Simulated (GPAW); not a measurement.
**O K-edge XANES of wurtzite (ZnO)₁₋ₓ(CdO)ₓ at x = 0.125**

What does the O K edge look like in wurtzite (ZnO)₁₋ₓ(CdO)ₓ at x = 0.125?

Main program and level: GPAW 26.7.0; X-ray absorption from dipole matrix elements to empty bands, plane-wave PAW LDA.

Most raw output is cut from this account.

### 1. Set-up

The cell holds 16 atoms: 7 Zn, 8 O and 1 Cd. Its edges and angles: a = 6.603 Å, b = 5.718 Å, c = 5.289 Å, α = 90.0°, β = 90.0°, γ = 90.0°. 16-atom wurtzite cell, 1 of 8 Zn sites taken by Cd at random, lattice constants typed for the ends and interpolated (Vegard).

Structure file:

```cif
data_structure
_symmetry_space_group_name_H-M 'P 1'
_symmetry_Int_Tables_number 1
_cell_length_a 6.6025
_cell_length_b 5.7179
_cell_length_c 5.2886
_cell_angle_alpha 90.000
_cell_angle_beta 90.000
_cell_angle_gamma 90.000
_cell_volume 199.66
loop_
_atom_site_label
_atom_site_type_symbol
_atom_site_fract_x
_atom_site_fract_y
_atom_site_fract_z
_atom_site_occupancy
Zn1 Zn 0.99842 0.99938 0.99844 1
O2 O 0.99778 0.33324 0.11753 1
Zn3 Zn 0.99921 0.33486 0.50177 1
O4 O 0.99861 0.99959 0.61686 1
Zn5 Zn 0.25088 0.50352 0.99736 1
O6 O 0.24930 0.83625 0.12274 1
Zn7 Zn 0.25094 0.83146 0.50136 1
O8 O 0.25267 0.50094 0.61776 1
Zn9 Zn 0.49668 0.99943 0.99989 1
O10 O 0.49501 0.33381 0.12048 1
Cd11 Cd 0.50014 0.33217 0.49834 1
O12 O 0.49596 0.99871 0.61715 1
Zn13 Zn 0.75011 0.50042 0.99870 1
O14 O 0.75526 0.83483 0.11967 1
Zn15 Zn 0.74785 0.83629 0.49932 1
O16 O 0.75183 0.49527 0.62121 1
```

### 2. Relaxation

The cell was built by hand, so its atoms are relaxed first: near-edge features follow bond lengths closely.

relax.py reads:

```python
import numpy as np
from ase import Atoms
from ase.parallel import parprint, paropen
from gpaw import GPAW, PW, FermiDirac, Mixer, MixerDif, setup_paths
from ase.optimize import BFGS

atoms = Atoms('ZnOZnOZnOZnOZnOCdOZnOZnO',
    cell=[[6.6025, 0, 0],
     [0, 5.717933, 0],
     [0, 0, 5.288625]],
    scaled_positions=[[0.998415, 0.999383, 0.998442],
     [0.997776, 0.333243, 0.117525],
     [0.99921, 0.334856, 0.501772],
     [0.998612, 0.999586, 0.61686],
     [0.250877, 0.503518, 0.99736],
     [0.249303, 0.836251, 0.122741],
     [0.250939, 0.831463, 0.501357],
     [0.252673, 0.500941, 0.617764],
     [0.496684, 0.999435, 0.999895],
     [0.495013, 0.333808, 0.120484],
     [0.500138, 0.332173, 0.498345],
     [0.495964, 0.998712, 0.617149],
     [0.750107, 0.500417, 0.998703],
     [0.755258, 0.834834, 0.119671],
     [0.747853, 0.836294, 0.499322],
     [0.751827, 0.495267, 0.621206]],
    pbc=True)
atoms.calc = GPAW(legacy_gpaw=True, mode=PW(500, force_complex_dtype=True), xc='LDA', setups={},
    kpts={'size': (3, 3, 3), 'gamma': True}, occupations=FermiDirac(0.08),
    charge=0, mixer=Mixer(0.1, 5, 50), maxiter=150,
    convergence={'density': 0.0001, 'eigenstates': 1e-6}, txt='relax.txt')
steps = []
opt = BFGS(atoms, logfile='-')
opt.attach(lambda: steps.append([atoms.get_potential_energy(), float(np.linalg.norm(atoms.get_forces(), axis=1).max())]))
done = opt.run(fmax=0.05, steps=30)
out = dict(done=bool(done), steps=steps, frac=atoms.get_scaled_positions().tolist())
import json
with paropen('out.json', 'w') as f:
    json.dump(out, f)
```

Launch:

```console
OMP_NUM_THREADS=1 mpirun -n 4 gpaw python relax.py
```

The job ended after 4.5 min (4 MPI ranks of Arm Neoverse V2, shared host; peak memory 0.34 GiB; 18 min of CPU time).

In 9 steps the energy fell by 995 meV (energies extrapolated to zero smearing) and the largest force to 0.043 eV/Å. Atom 10 (O; the text counts from 1, the script from 0) is among those that moved most, by 0.21 Å.

### 3. Ground state of the crystal

A plain self-consistent run shows whether there is a gap, which decides the set-up of the core-hole run.

scf.py reads:

```python
import numpy as np
from ase import Atoms
from ase.parallel import parprint, paropen
from gpaw import GPAW, PW, FermiDirac, Mixer, MixerDif, setup_paths
from gpaw.test import gen
setup_paths.insert(0, '.')
gen('O', name='nch1s', xcname='LDA', corehole=(1, 0, 0), write_xml=True)
from gpaw.mpi import world
world.barrier()

atoms = Atoms('ZnOZnOZnOZnOZnOCdOZnOZnO',
    cell=[[6.6025, 0, 0],
     [0, 5.717933, 0],
     [0, 0, 5.288625]],
    scaled_positions=[[0.9992337, 0.0013362, 0.9984338],
     [0.9994337, 0.3316514, 0.1221671],
     [0.0000595, 0.3320667, 0.498164],
     [0.9991593, 0.0054792, 0.6206744],
     [0.242809, 0.50506, 0.9994242],
     [0.2472149, 0.8352655, 0.1223491],
     [0.2426024, 0.8337783, 0.4991387],
     [0.2294714, 0.5126525, 0.6273996],
     [0.4993259, 0.9918767, 0.0000747],
     [0.4990807, 0.3336881, 0.0811913],
     [0.5003115, 0.3324619, 0.50275],
     [0.4991144, 0.9677123, 0.6261982],
     [0.7553709, 0.5043217, 0.9999486],
     [0.7511069, 0.8350125, 0.1223034],
     [0.7554902, 0.8336513, 0.4991025],
     [0.7707865, 0.512937, 0.6279379]],
    pbc=True)
atoms.calc = calc = GPAW(legacy_gpaw=True, mode=PW(500, force_complex_dtype=True), xc='LDA', setups={1: 'nch1s'},
    kpts={'size': (3, 4, 4), 'gamma': True}, occupations=FermiDirac(0.05),
    charge=0, mixer=Mixer(0.1, 5, 50), maxiter=150,
    convergence={'density': 0.0001, 'eigenstates': 1e-6}, txt='scf.txt')
energy = atoms.get_potential_energy() + calc.get_reference_energy()
ef = calc.get_fermi_level()
out = dict(energy=energy, fermi=ef, forces=atoms.get_forces().tolist())
parprint(f'all-electron energy {energy:.4f} eV, Fermi level {ef:.4f} eV')
ev = np.array([[calc.get_eigenvalues(k, s) for k in range(len(calc.get_ibz_k_points()))] for s in range(calc.get_number_of_spins())])
out['homo'], out['lumo'], out['counts'] = ev[ev < ef].max(), ev[ev > ef].min(), sorted(set((ev < ef).sum((0, 2)).tolist()))
out['filled'] = (ev[:, 0] < ef).sum(1).tolist()
import json
with paropen('out.json', 'w') as f:
    json.dump(out, f)
```

Launch:

```console
OMP_NUM_THREADS=1 mpirun -n 4 gpaw python scf.py
```

It took 76 s on 4 MPI ranks; peak memory 0.36 GiB.

The mesh shows a gap of 0.45 eV. The excited electron is kept all the same, so that all members of the series, with or without a gap, are treated alike.

### 4. Cell without a hole, the energy reference

The photon energy needs a difference of total energies, so the cell and mesh of the coming hole run are first run without a hole.

Edit scf.py of step 3 so:

```diff
@@ -32,3 +32,3 @@
 atoms.calc = calc = GPAW(legacy_gpaw=True, mode=PW(500, force_complex_dtype=True), xc='LDA', setups={1: 'nch1s'},
-    kpts={'size': (3, 4, 4), 'gamma': True}, occupations=FermiDirac(0.05),
+    kpts={'size': (3, 3, 3), 'gamma': True}, occupations=FermiDirac(0.02),
     charge=0, mixer=Mixer(0.1, 5, 50), maxiter=150,
```

Elapsed: 45 s, on 4 MPI ranks; peak memory 0.32 GiB.

Reference energy: -509856.943 eV with the cores included.

### 5. Spectrum with XCH, O atom 2

The holes are 5.3 Å apart. In GPAW the data set carries the hole's charge, so charge=0 means a charged cell and charge=-1 a neutral one. The excited electron is kept in the cell, where it fills the lowest empty states and screens the hole. After the field has converged, empty bands are computed with the density fixed and the dipole matrix elements are summed.

The absorber has 1 Zn at 1.99 Å and 3 Zn at 2.00 Å (tetrahedral).

xas.py reads:

```python
import numpy as np
from ase import Atoms
from ase.parallel import parprint, paropen
from gpaw import GPAW, PW, FermiDirac, Mixer, MixerDif, setup_paths
from gpaw.test import gen
setup_paths.insert(0, '.')
gen('O', name='fch1s', xcname='LDA', corehole=(1, 0, 1), write_xml=True)
from gpaw.mpi import world
world.barrier()

atoms = Atoms('ZnOZnOZnOZnOZnOCdOZnOZnO',
    cell=[[6.6025, 0, 0],
     [0, 5.717933, 0],
     [0, 0, 5.288625]],
    scaled_positions=[[0.9992337, 0.0013362, 0.9984338],
     [0.9994337, 0.3316514, 0.1221671],
     [0.0000595, 0.3320667, 0.498164],
     [0.9991593, 0.0054792, 0.6206744],
     [0.242809, 0.50506, 0.9994242],
     [0.2472149, 0.8352655, 0.1223491],
     [0.2426024, 0.8337783, 0.4991387],
     [0.2294714, 0.5126525, 0.6273996],
     [0.4993259, 0.9918767, 0.0000747],
     [0.4990807, 0.3336881, 0.0811913],
     [0.5003115, 0.3324619, 0.50275],
     [0.4991144, 0.9677123, 0.6261982],
     [0.7553709, 0.5043217, 0.9999486],
     [0.7511069, 0.8350125, 0.1223034],
     [0.7554902, 0.8336513, 0.4991025],
     [0.7707865, 0.512937, 0.6279379]],
    pbc=True)
atoms.calc = calc = GPAW(legacy_gpaw=True, mode=PW(500, force_complex_dtype=True), xc='LDA', setups={1: 'fch1s'},
    kpts={'size': (3, 3, 3), 'gamma': True}, occupations=FermiDirac(0.04),
    charge=-1, mixer=Mixer(0.1, 5, 50), maxiter=150,
    convergence={'density': 0.0001, 'eigenstates': 1e-6}, txt='scf.txt')
energy = atoms.get_potential_energy() + calc.get_reference_energy()
ef = calc.get_fermi_level()
out = dict(energy=energy, fermi=ef, forces=atoms.get_forces().tolist())
parprint(f'all-electron energy {energy:.4f} eV, Fermi level {ef:.4f} eV')
ev = np.array([[calc.get_eigenvalues(k, s) for k in range(len(calc.get_ibz_k_points()))] for s in range(calc.get_number_of_spins())])
out['homo'], out['lumo'], out['counts'] = ev[ev < ef].max(), ev[ev > ef].min(), sorted(set((ev < ef).sum((0, 2)).tolist()))
out['filled'] = (ev[:, 0] < ef).sum(1).tolist()

from ase.units import Ha
from gpaw.xas import dipole_matrix_elements
nb = int(calc.get_number_of_electrons() / 2) + 104
top, nb = nb, nb + 8 + nb // 12
nscf = calc.fixed_density(kpts={'size': (4, 4, 4), 'gamma': True}, nbands=nb,
    convergence={'bands': top, 'eigenstates': 5e-3}, maxiter=60, txt='nscf.txt')
cell = atoms.cell.array
ops = [cell.T @ U.T @ np.linalg.inv(cell.T) for U in nscf.wfs.kd.symmetry.op_scc]
filled = [72]  # bands filled in the ground state, by spin
E = np.arange(-6, 30, 0.1)
fwhm = np.interp(E, [4, 25], [0.9, 3.5])
Y, X, zero, highest = 0, 0, 1e9, 1e9
for spin in range(nscf.get_number_of_spins()):
    wfs = nscf.wfs
    mine = wfs.bd.get_slice()  # this rank's bands
    A = dipole_matrix_elements(wfs.setups[1])
    eps = np.zeros((wfs.kd.nibzkpts, nb))
    d = np.zeros((3, A.shape[1], wfs.kd.nibzkpts, nb), complex)
    for kpt in wfs.kpt_u:
        if kpt.s == spin and 1 in kpt.P_ani:
            eps[kpt.k, mine] = kpt.eps_n * Ha
            d[:, :, kpt.k, mine] = (kpt.weight * wfs.nspins / 2) ** 0.5 * np.inner(A, kpt.P_ani[1])
    world.sum(eps)
    world.sum(d)
    T = np.einsum('amkn,bmkn->abkn', d, d.conj()).real
    T = sum(np.einsum('ai,ijkn,bj->abkn', R, T, R) for R in ops) / len(ops)
    empty = np.ones_like(eps, bool) & (np.arange(nb) >= filled[spin])
    zero, highest = min(zero, eps[empty].min()), min(highest, eps[:, top - 1].min())
    lines = [(eps, T, empty)] if spin == 0 else lines + [(eps, T, empty)]
for eps, T, empty in lines:
    f = np.einsum('aakn->akn', T).reshape(3, -1)
    x = eps.ravel() - zero
    w = np.interp(x, E, fwhm) / 2.35482
    g = np.exp(-0.5 * ((E[:, None] - x) / w) ** 2) / (w * (2 * np.pi) ** 0.5)
    Y = Y + (f * empty.ravel()) @ g.T
    X = X + (f * ~empty.ravel()) @ g.T
out.update(E=E.round(2).tolist(), xas=Y.tolist(), xes=X.tolist(), zero=zero, valid=highest - zero, nk=len(eps), nb=nb)
for i in range(0, len(E), 10):
    parprint(f'{E[i]:7.2f}', *(f'{v:10.3e}' for v in Y[:, i]))
import json
with paropen('out.json', 'w') as f:
    json.dump(out, f)
```

Launch:

```console
OMP_NUM_THREADS=1 mpirun -n 4 gpaw python xas.py
```

Elapsed: 3.5 min, on 4 MPI ranks; peak memory 0.59 GiB.

The O K spectrum, O atom 2, excited-electron core hole (neutral cell) (energy from the bottom of the conduction band, which holds the excited electron; intensity scaled to a mean of 1 over the first 20 eV):

```csv
E (eV),isotropic,ε ∥ x,ε ∥ y,ε ∥ z
-2.0,0.00,0.00,0.00,0.00
-1.5,0.00,0.00,0.00,0.00
-1.0,0.00,0.00,0.00,0.00
-0.5,0.00,0.00,0.00,0.00
0.0,0.00,0.00,0.00,0.00
0.5,0.02,0.03,0.02,0.01
1.0,0.07,0.08,0.08,0.06
1.5,0.16,0.18,0.15,0.15
2.0,0.25,0.34,0.21,0.20
2.5,0.43,0.56,0.41,0.32
3.0,0.72,0.77,0.74,0.66
3.5,1.10,1.19,1.05,1.05
4.0,1.38,1.29,1.63,1.23
4.5,1.73,1.70,2.00,1.48
5.0,1.97,2.10,1.91,1.91
5.5,2.12,2.06,2.13,2.17
6.0,2.64,2.47,2.70,2.76
6.5,3.17,3.29,3.16,3.06
7.0,3.18,3.53,3.26,2.74
7.5,2.56,2.63,2.74,2.32
8.0,1.66,1.43,1.80,1.76
8.5,1.04,0.75,1.07,1.32
9.0,0.90,0.53,0.80,1.36
9.5,0.96,0.57,0.74,1.57
10.0,0.96,0.71,0.70,1.47
10.5,0.90,0.87,0.70,1.13
11.0,0.87,1.02,0.77,0.84
11.5,0.91,1.15,0.92,0.66
12.0,0.96,1.22,1.10,0.56
12.5,0.97,1.19,1.20,0.51
13.0,0.89,1.04,1.14,0.50
13.5,0.76,0.84,0.94,0.51
14.0,0.63,0.65,0.69,0.55
14.5,0.53,0.52,0.50,0.58
15.0,0.48,0.44,0.38,0.61
15.5,0.44,0.38,0.32,0.62
16.0,0.42,0.34,0.29,0.62
16.5,0.41,0.32,0.29,0.61
17.0,0.42,0.33,0.32,0.61
17.5,0.45,0.37,0.37,0.60
18.0,0.49,0.43,0.44,0.62
18.5,0.56,0.50,0.52,0.66
19.0,0.64,0.59,0.60,0.74
19.5,0.72,0.68,0.67,0.82
20.0,0.80,0.77,0.73,0.89
20.5,0.86,0.86,0.80,0.92
21.0,0.91,0.94,0.87,0.92
21.5,0.95,1.02,0.94,0.88
22.0,0.98,1.08,1.03,0.83
22.5,1.02,1.16,1.12,0.77
23.0,1.06,1.24,1.23,0.72
23.5,1.12,1.33,1.34,0.71
24.0,1.19,1.40,1.43,0.75
24.5,1.25,1.44,1.48,0.84
25.0,1.30,1.43,1.49,0.99
25.5,1.33,1.37,1.45,1.16
26.0,1.33,1.28,1.37,1.33
26.5,1.29,1.17,1.26,1.45
27.0,1.23,1.05,1.14,1.50
27.5,1.14,0.95,1.02,1.46
28.0,1.05,0.86,0.93,1.35
28.5,0.95,0.80,0.85,1.20
29.0,0.86,0.76,0.78,1.04
29.5,0.79,0.73,0.73,0.91
```

Main maxima below 24 eV (height): 6.8 eV (3.25), 9.8 eV (0.97) and 12.3 eV (0.97). A K edge sees empty p states on the absorber.

The total-energy difference is 534.63 eV. One term is added: -8.83 eV, since the hole is spin-paired here and a spin-polarised one costs that much less in the free atom (computed apart). The photon energy is then 525.80 eV. The functional leaves an error in such absolute values: in the free atom LDA prices this hole 4.1 eV below PBE (computed apart), and PBE is itself good to a few eV.

### 6. Cell without a hole, the energy reference

The absorbing element, whose data set is made anew, changes for the next run, so it gets a reference energy of its own.

Edit scf.py of step 4 so:

```diff
@@ -6,3 +6,3 @@
 setup_paths.insert(0, '.')
-gen('O', name='nch1s', xcname='LDA', corehole=(1, 0, 0), write_xml=True)
+gen('Zn', name='nch1s', xcname='LDA', corehole=(1, 0, 0), write_xml=True)
 from gpaw.mpi import world
@@ -31,3 +31,3 @@
     pbc=True)
-atoms.calc = calc = GPAW(legacy_gpaw=True, mode=PW(500, force_complex_dtype=True), xc='LDA', setups={1: 'nch1s'},
+atoms.calc = calc = GPAW(legacy_gpaw=True, mode=PW(500, force_complex_dtype=True), xc='LDA', setups={0: 'nch1s'},
     kpts={'size': (3, 3, 3), 'gamma': True}, occupations=FermiDirac(0.02),
```

Launch:

```console
OMP_NUM_THREADS=1 mpirun -n 4 gpaw python scf.py
```

Wall time 46 s (4 MPI ranks); peak memory 0.33 GiB; 3 min of CPU time.

Reference energy: -509856.943 eV with the cores included.

### 7. Spectrum with XCH, Zn atom 1

The holes are 5.3 Å apart. The excited electron is kept in the cell, where it fills the lowest empty states and screens the hole. After the field has converged, empty bands are computed with the density fixed and the dipole matrix elements are summed.

The absorber has 4 O at 2.00 Å (tetrahedral).

Edit xas.py of step 5 so:

```diff
@@ -6,3 +6,3 @@
 setup_paths.insert(0, '.')
-gen('O', name='fch1s', xcname='LDA', corehole=(1, 0, 1), write_xml=True)
+gen('Zn', name='fch1s', xcname='LDA', corehole=(1, 0, 1), write_xml=True)
 from gpaw.mpi import world
@@ -31,3 +31,3 @@
     pbc=True)
-atoms.calc = calc = GPAW(legacy_gpaw=True, mode=PW(500, force_complex_dtype=True), xc='LDA', setups={1: 'fch1s'},
+atoms.calc = calc = GPAW(legacy_gpaw=True, mode=PW(500, force_complex_dtype=True), xc='LDA', setups={0: 'fch1s'},
     kpts={'size': (3, 3, 3), 'gamma': True}, occupations=FermiDirac(0.04),
@@ -53,3 +53,3 @@
 E = np.arange(-6, 30, 0.1)
-fwhm = np.interp(E, [4, 25], [0.9, 3.5])
+fwhm = np.interp(E, [4, 25], [1.67, 3.5])
 Y, X, zero, highest = 0, 0, 1e9, 1e9
@@ -58,3 +58,3 @@
     mine = wfs.bd.get_slice()  # this rank's bands
-    A = dipole_matrix_elements(wfs.setups[1])
+    A = dipole_matrix_elements(wfs.setups[0])
     eps = np.zeros((wfs.kd.nibzkpts, nb))
@@ -62,5 +62,5 @@
     for kpt in wfs.kpt_u:
-        if kpt.s == spin and 1 in kpt.P_ani:
+        if kpt.s == spin and 0 in kpt.P_ani:
             eps[kpt.k, mine] = kpt.eps_n * Ha
-            d[:, :, kpt.k, mine] = (kpt.weight * wfs.nspins / 2) ** 0.5 * np.inner(A, kpt.P_ani[1])
+            d[:, :, kpt.k, mine] = (kpt.weight * wfs.nspins / 2) ** 0.5 * np.inner(A, kpt.P_ani[0])
     world.sum(eps)
```

Launch:

```console
OMP_NUM_THREADS=1 mpirun -n 4 gpaw python xas.py
```

Wall time 3.4 min (4 MPI ranks); peak memory 0.6 GiB.

The Zn K spectrum, Zn atom 1, excited-electron core hole (neutral cell) (energy from the bottom of the conduction band, which holds the excited electron; intensity scaled to a mean of 1 over the first 20 eV):

```csv
E (eV),isotropic,ε ∥ x,ε ∥ y,ε ∥ z
-2.0,0.00,0.00,0.00,0.00
-1.0,0.00,0.00,0.00,0.00
0.0,0.00,0.00,0.00,0.00
1.0,0.01,0.01,0.01,0.01
2.0,0.04,0.03,0.03,0.04
3.0,0.13,0.13,0.14,0.13
4.0,0.46,0.46,0.49,0.42
5.0,0.86,0.90,0.88,0.79
6.0,1.13,1.16,1.14,1.08
7.0,1.39,1.28,1.25,1.64
8.0,1.37,1.12,1.12,1.87
9.0,1.47,1.33,1.29,1.81
10.0,1.90,2.14,2.03,1.54
11.0,2.23,2.71,2.69,1.28
12.0,1.99,2.26,2.41,1.30
13.0,1.49,1.45,1.51,1.50
14.0,1.14,0.95,0.91,1.57
15.0,0.87,0.67,0.68,1.27
16.0,0.69,0.55,0.60,0.93
17.0,0.64,0.54,0.59,0.79
18.0,0.70,0.63,0.64,0.83
19.0,0.88,0.83,0.79,1.01
20.0,1.07,1.06,0.98,1.18
21.0,1.17,1.21,1.13,1.16
22.0,1.13,1.19,1.19,1.00
23.0,1.04,1.10,1.17,0.85
24.0,0.97,1.03,1.09,0.78
25.0,0.90,0.97,0.96,0.76
26.0,0.83,0.90,0.83,0.78
27.0,0.79,0.81,0.75,0.81
28.0,0.76,0.72,0.74,0.83
29.0,0.75,0.70,0.76,0.79
```

Main maxima below 29 eV (height): 7.4 eV (1.41), 11.2 eV (2.23) and 21.2 eV (1.17). 

The total-energy difference is 9671.91 eV. One term is added: -30.82 eV, since the hole is spin-paired here and a spin-polarised one costs that much less in the free atom (computed apart). The photon energy is then 9641.09 eV. The tabulated edge of the element is 9659 eV. The functional leaves an error in such absolute values: in the free atom LDA prices this hole 19.1 eV below PBE (computed apart), and PBE is itself good to a few eV.

### 8. What came out

- absorber and edge: O K, atom 2 of the ground-state input (counted from 1)
- surroundings: 1 Zn at 1.99 Å and 3 Zn at 2.00 Å (tetrahedral)
- highest intensity below 16 eV: 6.8 eV above the zero, height 3.25
- photon energy of the zero, with the added terms: 525.8 eV (raw 534.6 eV; LDA puts this hole about 4 eV below PBE, itself good to a few eV)

**Reading.** The O K edge of atom 2, with 1 Zn at 1.99 Å and 3 Zn at 2.00 Å (tetrahedral), has its highest intensity of the first 16 eV at 6.8 eV above the zero, near 533 eV in photon energy (LDA puts this hole about 4 eV below PBE, itself good to a few eV), 3.3 times the mean level of the first 20 eV (Gaussian full width 0.9 eV up to 4 eV, rising linearly to 3.5 eV at 25 eV). At the O K edge of atom 2 polarisation matters most near 9.5 eV, where the curves differ by 1.0 on this scale. The holes are only 5.3 Å apart, so the shape is probably not converged with cell size; no larger cell was run here. The mesh is coarse (0.30 Å⁻¹ between points), so small maxima may be mesh ripples.

[Logs are printed without paths, hosts, clocks, repeated set-up lines and the standing remarks that a program may print on its own settings, such as how far it seeks lower states.]

[Hosts, paths, dates, database ids (printed as entryN), source tags and the programs' standing remarks are cut or masked in the printed files.]

[Lists of maxima count a maximum above −3 eV only where it reaches 4 % of the highest in the window and stands out from its surroundings by 2 % of it (1.5 % where it reaches 55 %); shoulders and weaker maxima are passed over, and of the rest the first, up to two pre-edge ones and the few strongest are named.]
